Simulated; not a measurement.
# Sb chain started as a zigzag: one chain at several levels of theory

Aim: how far do the period, the moment and the conductance of the Sb chain started as a zigzag depend on the functional, the datasets and spin-orbit coupling, and at what cost?

Main program and level: unnamed code; DFT PBE, plane waves, PAW; relaxation of a chain's period, in the first sound run; inputs show where later runs differ.

This is a report of a sequence of runs, with most program output left out.

### Step 1. Set-up

The cell holds 2 atoms: 2 Sb. Its edges and angles: a = 9.000 Å, b = 7.500 Å, c = 4.664 Å, α = 90.0°, β = 90.0°, γ = 90.0°. Vacuum lies along a and b. The structure's axis is c.

### Step 2. Relaxation of atoms and period, level PBE, cutoff 420 eV

Band widths follow the bond lengths, so the chain is relaxed first. The atoms and the third cell vector are free; the box across stays fixed as vacuum. Moments are seeded so that a magnetic state can form if it lies lower. A Fermi-Dirac smearing is set since the result may be a metal. The pressure printed is a third of the stress's trace over the whole box, vacuum included; only the stress along the axis is relaxed.

Contents of input.yaml:

```yaml
crystal:
  lattice:
    - [9.0, 0.0, 0.0]
    - [0.0, 7.5, 0.0]
    - [0.0, 0.0, 4.6637291855]
  atoms:
    - { symbol: Sb, position: [0.431118089, 0.5, 0.0], spin: 0.3 }
    - { symbol: Sb, position: [0.568881911, 0.5, 0.5], spin: 0.3 }
magnetization:
  spin_polarized: true
kpoints:
  mp_grid: { grid: [1, 1, 18] }
scf:
  occupations: { method: fermi_dirac, width: 0.05 }
hamiltonian:
  xc: pbe
relax:
  cell: { fix: [a, b, alpha, beta, gamma] }
  max_steps: 60
```

Command:

```
> dft run input.yaml --threads 4 --pin off --max-ram 8192MiB --backend cpu --events-out ev --progress --plain --runs-dir out
```

Wall time 25 s (4 threads of Arm Neoverse V2, shared host); peak memory 0.61 GiB; 73 s of CPU time.

Step by step:

| step | energy less that of the first step (eV) | largest force component (eV/Å) | pressure (GPa) | volume (Å³) |
| --- | --- | --- | --- | --- |
| 1 | 0.0000 | 1.5347 | 0.83 | 314.80 |
| 2 | -0.4592 | 0.4454 | -0.62 | 314.98 |
| 3 | -0.6849 | 0.7176 | -1.04 | 299.24 |
| 4 | -0.8830 | 0.0850 | -0.34 | 284.06 |
| 5 | -0.9492 | 0.0980 | -0.04 | 268.71 |
| 6 | -0.9497 | 0.0300 | 0.01 | 268.31 |
| 7 | -0.9497 | 0.0011 | 0.03 | 268.32 |
| 8* | -0.9483 | 0.0016 | 0.03 | 268.32 |

Relaxation steps marked * repeat the geometry before them on a plane-wave basis chosen anew for their cell, so energy and pressure can jump there.

The run keeps the 8 symmetry operations that it works with, so distortions that break them were not tested.

| cell as run | before | after | change |
| --- | --- | --- | --- |
| c (Å) | 4.664 | 3.975 | -14.8 % |

The atoms that moved most (Å, along periodic axes as changes of fractional coordinates times the final cell, across vacuum about the mean position):

| atom | dx | dy | dz | length |
| --- | --- | --- | --- | --- |
| Sb1 | -0.327 | 0.000 | 0.000 | 0.327 |
| Sb2 | 0.327 | 0.000 | 0.000 | 0.327 |

The relaxed structure:

```xyz
2
Lattice="9.0000 0.0000 0.0000 0.0000 7.5000 0.0000 0.0000 0.0000 3.9752" Properties=species:S:1:pos:R:3
Sb    3.5529    3.7500    0.0000
Sb    5.4471    3.7500    1.9876
```

This step gave:

| Item | Value |
| --- | --- |
| energy at zero smearing | -12967.8493 eV |
| cell length along the wire | 3.975 Å |

The cell's length comes to 3.975 Å with no moment. That is -15 % against the start, more than a small adjustment.

The cell shrank by 14.8 % in its periodic edges. From the first step to the last the energy fell by 0.948 eV, across changes of basis, and the largest move was 0.33 Å (Sb1 and 1 other atom alike).

### Step 3. Bands of the perfect wire, level PBE, cutoff 420 eV

This step: DFT PBE, plane waves, PAW; channels and complex bands of a perfect chain.

At the relaxed period the Bloch states of the perfect chain are found at each energy: those that move forward count the open channels, and those that decay describe how a disturbance dies away inside the wire itself. An energy step of 0.035 eV is under the 0.039 eV that the program asks for its thermal average at 300 K.

Contents of input.yaml:

```yaml
crystal:
  lattice:
    - [9.0, 0.0, 0.0]
    - [0.0, 7.5, 0.0]
    - [0.0, 0.0, 3.9751723224]
  atoms:
    - { symbol: Sb, position: [0.394772086, 0.5, 0.0] }
    - { symbol: Sb, position: [0.605227914, 0.5, 0.5] }
kpoints:
  mp_grid: { grid: [1, 1, 21] }
  band_path: { path: ["Γ", Z], npoints: 60 }
scf:
  occupations: { method: fermi_dirac, width: 0.05 }
hamiltonian:
  xc: pbe
output:
  transmission:
    e_range: [-2, 2]
    de: 0.035
    kmesh: [1, 1]
    reduced_basis: true
    leads: [[0, 0]]
  dos: { projected: true, e_range: [-6, 4] }
  write_potential: true
  write_density: true
  volumetric_format: npy
  elf: true
```

Run time: 28 s. Hardware: 4 threads; peak memory 0.65 GiB; 86 s of CPU time.

Numbers from this step:

```
energy at zero smearing                                  : -12967.8535 eV
channels at the energy nearest the Fermi level, one spin : 1
conductance of the lead as this run defines it           : 1.000 G₀
band gap                                                 : 0 eV
```

Open channels of the lead, one spin against energy, zero at the Fermi level:

energy (eV), open channels of the lead, one spin and a bar:
```
   -2.000       2.00 ###############
   -1.790       3.00 ######################
   -1.615       3.00 ######################
   -1.405       3.00 ######################
   -1.195       3.00 ######################
   -0.985       3.00 ######################
   -0.810       4.00 ##############################
   -0.600       1.00 ########
   -0.390       1.00 ########
   -0.215       1.00 ########
   -0.005       1.00 ########
    0.205       1.00 ########
    0.415       1.00 ########
    0.590       1.00 ########
    0.800       1.00 ########
    1.010       1.00 ########
    1.185       1.00 ########
    1.395       0.00
```

The slowest values at each energy, most degenerate partners merged, listed up to 1.5 1/Å. Im kz of the slowest decaying states against energy, zero at the Fermi level:

| energy (eV) | decay 1 (Å⁻¹) | decay 2 (Å⁻¹) | decay 3 (Å⁻¹) | decay 4 (Å⁻¹) |
| --- | --- | --- | --- | --- |
| -2.0000 | 0.165 | 0.665 | 1.09 | 1.22 |
| -1.7550 | 0.613 | 1.06 | 1.19 | 1.31 |
| -1.5100 | 0.552 | 1.03 | 1.17 | 1.29 |
| -1.2650 | 0.477 | 0.993 | 1.14 | 1.26 |
| -0.9850 | 0.346 | 0.954 | 1.10 | 1.23 |
| -0.7400 | 0.169 | 0.918 | 1.07 | 1.21 |
| -0.4950 | 0.0817 | 0.259 | 0.879 | 1.04 |
| -0.2500 | 0.109 | 0.290 | 0.838 | 1.01 |
| -0.0050 | 0.125 | 0.303 | 0.794 | 0.977 |
| 0.2400 | 0.135 | 0.307 | 0.745 | 0.943 |
| 0.4850 | 0.141 | 0.304 | 0.689 | 0.907 |
| 0.7650 | 0.142 | 0.293 | 0.613 | 0.865 |
| 1.0100 | 0.139 | 0.277 | 0.526 | 0.826 |
| 1.2550 | 0.133 | 0.256 | 0.371 | 0.785 |
| 1.5000 | 0.122 | 0.228 | 0.295 | 0.742 |
| 1.7450 | 0.106 | 0.191 | 0.354 | 0.697 |

Electronic bands along the path, in eV, zero at the Fermi level:

| point | band 12 | band 13 | band 14 | band 15 | band 16 | band 17 | band 18 | band 19 |
| --- | --- | --- | --- | --- | --- | --- | --- | --- |
| Γ | -6.34 | -1.91 | -0.81 | -0.74 | 1.34 | 2.28 | 3.46 | 4.10 |
| halfway | -6.72 | -2.59 | -1.38 | -0.95 | 1.19 | 2.37 | 4.15 | 4.53 |
| Z | -8.47 | -2.29 | -2.29 | 0.00 | 0.00 | 3.00 | 3.00 | 5.83 |

ELF in the ca plane at fractional y = 0.500, with atoms of Sb within 0.2 Å of it. It is the smooth field of the valence electrons, not physical close to the nuclei.

Ten even steps from '0' (0.00) to '9' (0.84), each cell a mean:
```
00000000000000
00000112110000
00013455542100
00136788875300
00268999998510
01479999999620
01588766678731
02565432356641
12554100024542
23543100024553
45664210134664
34676433346754
22357644567532
00245543465310
00245422354310
01356411255531
45677410157765
88987300148988
99986200037999
99864100014789
76541000002467
33210000000123
00000000000000
00000000000000
```
Columns run along c (4.0 Å), rows up along a (9.0 Å). Atoms in or near the plane, at fractional coordinates: Sb at (0.00, 0.39), Sb at (0.50, 0.61).

Electrostatic potential energy in the ca plane at fractional y = 0.500, with atoms of Sb within 0.2 Å of it. With pseudopotentials it is smooth inside the atoms' cores, unlike the true potential.

Values in eV, 24 rows by 14 columns, each cell a mean:
```
  3   3   3   3   3   3   3   3   3   3   3   3   3   3
  3   3   3   3   3   3   3   3   3   3   3   3   3   3
  3   3   3   3   3   3   3   3   3   3   3   3   3   3
  3   3   3   3   3   3   3   3   3   3   3   3   3   3
  3   3   3   3   2   2   2   2   2   2   3   3   3   3
  3   3   2   2   1   0  -1  -2  -1   0   1   2   2   3
  2   2   1   0  -4  -9 -13 -14 -12  -7  -2   0   2   2
  2   1   0  -5 -14 -23 -27 -27 -26 -21 -11  -3   0   2
  2   1  -2 -10 -23 -28 -28 -27 -28 -27 -19  -7  -1   1
  1   0  -3 -11 -24 -28 -27 -26 -28 -28 -21  -8  -1   0
 -2  -2  -3  -8 -19 -27 -28 -28 -28 -25 -15  -6  -3  -2
-15 -13  -8  -6  -9 -16 -21 -22 -20 -14  -8  -6 -10 -13
-27 -26 -21 -12  -6  -5  -6  -7  -6  -5  -7 -14 -23 -27
-27 -28 -27 -19  -7  -2   0   0  -1  -3 -10 -22 -28 -28
-26 -27 -28 -21  -8  -1   1   1   1  -3 -11 -24 -28 -27
-28 -28 -25 -16  -5   0   1   2   1  -1  -7 -19 -27 -28
-22 -20 -13  -6  -1   1   2   2   2   1  -2  -8 -16 -21
 -6  -4  -2   0   1   2   2   3   2   2   1  -1  -3  -5
  1   1   2   2   2   3   3   3   3   3   2   2   1   1
  3   3   3   3   3   3   3   3   3   3   3   3   3   3
  3   3   3   3   3   3   3   3   3   3   3   3   3   3
  3   3   3   3   3   3   3   3   3   3   3   3   3   3
  3   3   3   3   3   3   3   3   3   3   3   3   3   3
  3   3   3   3   3   3   3   3   3   3   3   3   3   3
```
Columns run along c (4.0 Å; values clipped at the 3rd and 97th percentile), rows up along a (9.0 Å). Atoms in or near the plane, at fractional coordinates: Sb at (0.00, 0.39), Sb at (0.50, 0.61).

Valence density in the ca plane at fractional y = 0.500, with atoms of Sb within 0.2 Å of it. It is the smooth field of the valence electrons, not physical close to the nuclei.

Ten steps, logarithmic in the rise over the least value, from '_' (0 e/Å³) to '@' (19 e/Å³), each cell a mean:
```
____________________________
____________________________
____________________________
____________________________
____________________________
__________..........________
______....::::--::::..______
____....::==++++++--::..____
____..::--**%%@@%%++--::..__
......::==##@@@@%%**--::....
....::::--++####**==--::....
::::::::::----==--::::::::::
++++--::::::::::::::::--==++
@@%%++--::..........::--**%%
@@%%**--::..______..::==##@@
##**==::..________..::--++##
==--::....__________..::----
::......______________......
____________________________
____________________________
____________________________
____________________________
____________________________
____________________________
```
Columns run along c (4.0 Å), rows up along a (9.0 Å). Atoms in or near the plane, at fractional coordinates: Sb at (0.00, 0.39), Sb at (0.50, 0.61).

By hand: the program gives 1.1479 × 10^14 S/m² over the cell's cross-section of 67.50 Å² = 6.750 × 10^-19 m², so one cell conducts 7.748 × 10^-5 S. Divided by G0 = 2e²/h = 7.748 × 10^-5 S this is 1.00 G0, a resistance of 12.9 kΩ.

At the computed energy nearest the Fermi level there are 1 channel a spin, and the thermal average gives 1.00 G₀.

### Step 4. Relaxation of atoms and period

This step: DFT PBEsol, plane waves, PAW; relaxation of a chain's period.

The relaxation is repeated under another functional. PBEsol weakens PBE's gradient terms and usually lands between LDA and PBE.

Contents of input.yaml:

```yaml
crystal:
  lattice:
    - [9.0, 0.0, 0.0]
    - [0.0, 7.5, 0.0]
    - [0.0, 0.0, 4.6637291855]
  atoms:
    - { symbol: Sb, position: [0.431118089, 0.5, 0.0], spin: 0.3 }
    - { symbol: Sb, position: [0.568881911, 0.5, 0.5], spin: 0.3 }
magnetization:
  spin_polarized: true
kpoints:
  mp_grid: { grid: [1, 1, 18] }
scf:
  occupations: { method: fermi_dirac, width: 0.05 }
hamiltonian:
  xc: pbesol
relax:
  cell: { fix: [a, b, alpha, beta, gamma] }
  max_steps: 60
```

It took 28 s on 4 threads; peak memory 0.6 GiB; 74 s of CPU time.

Relaxation path:

| step | energy less that of the first step (eV) | largest force component (eV/Å) | pressure (GPa) | volume (Å³) |
| --- | --- | --- | --- | --- |
| 1 | 0.0000 | 1.2670 | 0.57 | 314.80 |
| 2 | -0.3868 | 0.2741 | -0.79 | 312.98 |
| 3 | -0.4537 | 1.6277 | -1.58 | 297.72 |
| 4 | -0.7224 | 0.5993 | -0.96 | 290.94 |
| 5 | -0.8825 | 0.5033 | -0.58 | 275.20 |
| 6 | -0.9306 | 0.0646 | -0.05 | 265.28 |
| 7 | -0.9312 | 0.0010 | 0.03 | 264.17 |
| 8* | -0.9297 | 0.0004 | 0.02 | 264.17 |

Relaxation steps marked * repeat the geometry before them on a plane-wave basis chosen anew for their cell, so energy and pressure can jump there.

The run keeps the 8 symmetry operations that it works with, so distortions that break them were not tested.

| cell as run | before | after | change |
| --- | --- | --- | --- |
| c (Å) | 4.664 | 3.914 | -16.1 % |

The atoms that moved most (Å, along periodic axes as changes of fractional coordinates times the final cell, across vacuum about the mean position):

| atom | dx | dy | dz | length |
| --- | --- | --- | --- | --- |
| Sb1 | -0.322 | 0.000 | 0.000 | 0.322 |
| Sb2 | 0.322 | 0.000 | 0.000 | 0.322 |

Final coordinates:

```xyz
2
Lattice="9.0000 0.0000 0.0000 0.0000 7.5000 0.0000 0.0000 0.0000 3.9136" Properties=species:S:1:pos:R:3
Sb    3.5582    3.7500    0.0000
Sb    5.4418    3.7500    1.9568
```

The cell's length comes to 3.914 Å, -1.5 % against the first run, with no moment. That is -16 % against the start, more than a small adjustment.

The cell shrank by 16.1 % in its periodic edges. First to last step the energy falls by 0.930 eV, across changes of basis; the largest move, 0.32 Å, is that of Sb1 and 1 other atom alike.

### Step 5. The perfect wire, level PBEsol, cutoff 420 eV

This step: DFT PBEsol, plane waves, PAW; channels and complex bands of a perfect chain.

The channels are counted again under PBEsol, at the period that it gave.

Contents of input.yaml:

```yaml
crystal:
  lattice:
    - [9.0, 0.0, 0.0]
    - [0.0, 7.5, 0.0]
    - [0.0, 0.0, 3.9136052837]
  atoms:
    - { symbol: Sb, position: [0.395353859, 0.5, 0.0] }
    - { symbol: Sb, position: [0.604646141, 0.5, 0.5] }
kpoints:
  mp_grid: { grid: [1, 1, 21] }
  band_path: { path: ["Γ", Z], npoints: 60 }
scf:
  occupations: { method: fermi_dirac, width: 0.05 }
hamiltonian:
  xc: pbesol
output:
  transmission:
    e_range: [-2, 2]
    de: 0.035
    kmesh: [1, 1]
    reduced_basis: true
    leads: [[0, 0]]
  dos: { projected: true, e_range: [-6, 4] }
```

Run time: 28 s. Hardware: 4 threads; peak memory 0.63 GiB.

Open channels of the lead, one spin against energy, zero at the Fermi level:

energy (eV), open channels of the lead, one spin and a bar:
```
    -2.00       2.00 ####################
    -1.90       3.00 ##############################
    -1.79       3.00 ##############################
    -1.69       3.00 ##############################
    -1.58       3.00 ##############################
    -1.48       3.00 ##############################
    -1.37       3.00 ##############################
    -1.23       3.00 ##############################
    -1.12       3.00 ##############################
    -1.02       3.00 ##############################
    -0.92       3.00 ##############################
    -0.81       2.00 ####################
    -0.70       2.00 ####################
    -0.60       1.00 ##########
    -0.49       1.00 ##########
    -0.39       1.00 ##########
    -0.28       1.00 ##########
    -0.18       1.00 ##########
    -0.07       1.00 ##########
    -0.01       1.00 ##########
     0.07       1.00 ##########
     0.17       1.00 ##########
     0.28       1.00 ##########
     0.38       1.00 ##########
     0.48       1.00 ##########
     0.59       1.00 ##########
     0.69       1.00 ##########
     0.80       1.00 ##########
     0.91       1.00 ##########
     1.01       1.00 ##########
     1.11       1.00 ##########
     1.22       1.00 ##########
     1.36       0.00 
     1.47       0.00 
     1.57       0.00 
     1.68       0.00 
     1.78       0.00 
     1.89       0.00 
     1.99       0.00
```

At the computed energy nearest the Fermi level there are 1 channel a spin, and the thermal average gives 1.00 G₀.

### Step 6. The relaxed wire, cutoff 500 eV

This step: DFT r2SCAN, plane waves, PAW; relaxation of a chain's period.

The relaxation is repeated under another functional. r2SCAN also reads the kinetic-energy density; it often gives larger moments and wider gaps than PBE, at a higher cost. Against the first PBE run of this kind, the cutoff is 500 eV against 420.

Contents of input.yaml:

```yaml
crystal:
  lattice:
    - [9.0, 0.0, 0.0]
    - [0.0, 7.5, 0.0]
    - [0.0, 0.0, 4.6637291855]
  atoms:
    - { symbol: Sb, position: [0.431118089, 0.5, 0.0], spin: 0.3 }
    - { symbol: Sb, position: [0.568881911, 0.5, 0.5], spin: 0.3 }
magnetization:
  spin_polarized: true
kpoints:
  mp_grid: { grid: [1, 1, 18] }
scf:
  occupations: { method: fermi_dirac, width: 0.05 }
hamiltonian:
  xc: r2scan
relax:
  cell: { fix: [a, b, alpha, beta, gamma] }
  max_steps: 60
```

Wall time 1.9 min (4 threads); peak memory 1.3 GiB; 6 min of CPU time.

Relaxation path:

| step | energy less that of the first step (eV) | largest force component (eV/Å) | pressure (GPa) | volume (Å³) |
| --- | --- | --- | --- | --- |
| 1 | 0.0000 | 1.3989 | 0.61 | 314.80 |
| 2 | -0.4586 | 0.3362 | -0.80 | 313.45 |
| 3 | -0.5399 | 1.6386 | -1.60 | 298.42 |
| 4 | -0.8047 | 0.6021 | -0.97 | 291.71 |
| 5 | -0.9614 | 0.5080 | -0.55 | 275.97 |
| 6 | -0.9932 | 0.2763 | 0.31 | 263.64 |
| 7 | -1.0002 | 0.0111 | 0.01 | 267.20 |
| 8 | -1.0003 | 0.0001 | 0.02 | 266.98 |
| 9* | -1.0000 | 0.0004 | 0.02 | 266.98 |

Relaxation steps marked * repeat the geometry before them on a plane-wave basis chosen anew for their cell, so energy and pressure can jump there.

Forces are held to the 8 operations that the run works with; a distortion that breaks them can't arise in this run.

| cell as run | before | after | change |
| --- | --- | --- | --- |
| c (Å) | 4.664 | 3.955 | -15.2 % |

The atoms that moved most (Å, along periodic axes as changes of fractional coordinates times the final cell, across vacuum about the mean position):

| atom | dx | dy | dz | length |
| --- | --- | --- | --- | --- |
| Sb1 | -0.316 | 0.000 | 0.000 | 0.316 |
| Sb2 | 0.316 | 0.000 | 0.000 | 0.316 |

The relaxed structure:

```xyz
2
Lattice="9.0000 0.0000 0.0000 0.0000 7.5000 0.0000 0.0000 0.0000 3.9553" Properties=species:S:1:pos:R:3
Sb    3.5639    3.7500    0.0000
Sb    5.4361    3.7500    1.9776
```

The cell's length comes to 3.955 Å, -0.5 % against the first run, with no moment. That is -15 % against the start, more than a small adjustment.

### Step 7. Bands of the perfect wire, level r2SCAN, cutoff 500 eV

This step: DFT r2SCAN, plane waves, PAW; channels and complex bands of a perfect chain.

The channels are counted again under r2SCAN, at the period that it gave. Its window is narrower, to save time.

Contents of input.yaml:

```yaml
crystal:
  lattice:
    - [9.0, 0.0, 0.0]
    - [0.0, 7.5, 0.0]
    - [0.0, 0.0, 3.9552864792]
  atoms:
    - { symbol: Sb, position: [0.395983737, 0.5, 0.0] }
    - { symbol: Sb, position: [0.604016263, 0.5, 0.5] }
kpoints:
  mp_grid: { grid: [1, 1, 21] }
  band_path: { path: ["Γ", Z], npoints: 60 }
scf:
  occupations: { method: fermi_dirac, width: 0.05 }
hamiltonian:
  xc: r2scan
output:
  transmission:
    e_range: [-0.7, 0.7]
    de: 0.035
    kmesh: [1, 1]
    reduced_basis: true
    leads: [[0, 0]]
  dos: { projected: true, e_range: [-6, 4] }
```

Elapsed: 36 s, on 4 threads; peak memory 1.1 GiB.

The open channels of the lead, one spin stays at 1 for energy from -0.7 to 0.7 eV.

At the computed energy nearest the Fermi level there are 1 channel a spin, and the thermal average gives 1.000 G₀.

[end of part 1 of 2]

[Logs are printed without paths, hosts, clocks, repeated set-up lines and the standing remarks that a program may print on its own settings, such as how far it seeks lower states.]

[Hosts, paths, dates, database ids (printed as entryN), source tags and the programs' standing remarks are cut or masked in the printed files.]
